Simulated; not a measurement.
Computed results, one entry a study.

```
! title: FeCo2: relaxing a made-up structure
! method: DFT, PBEsol, plane-wave PAW, files of the set soft_1, scalar-relativistic, ferromagnetic start, cell and ions relaxed at zero pressure; PAW set soft_1 (and 1 further level or step)
! program: unnamed code
! settings of one run: cutoff 420 eV, 12×12×5 k-mesh, Fermi-Dirac occupations, smearing width 0.05 eV, collinear spin, PAW set soft 1, starting moments 2 2 3 μB
! cost: 2 runs, 52 s in all on 4 threads of Arm Neoverse V1, shared host (the runs of this entry)
! notes: The run is spin-polarised, with a total moment of 5.49 μB a cell (absolute 5.81). Bands cross the Fermi level, so it is a metal or semimetal at this level.
! space group, relaxed: P-3m1
! conventional cell: a = 2.463, b = 2.463, c = 6.075 Å; α = 90.0°, β = 90.0°, γ = 120.0°
! volume per atom: 10.64 Å³ (guess 11.71)
! total moment: 5.49 μB in the cell of 3 atoms
CELL_PARAMETERS angstrom
2.46321 0.00000 0.00000
-1.23161 2.13321 0.00000
0.00000 0.00000 6.07485
ATOMIC_POSITIONS crystal
Co 0.66667 0.33333 0.33710
Co 0.33333 0.66667 0.66290
Fe 0.00000 0.00000 0.00000
```

[Logs are printed without paths, hosts, clocks, repeated set-up lines and the standing remarks that a program may print on its own settings, such as how far it seeks lower states.]

[Hosts, paths, dates, database ids (printed as entryN), source tags and the programs' standing remarks are cut or masked in the printed files.]
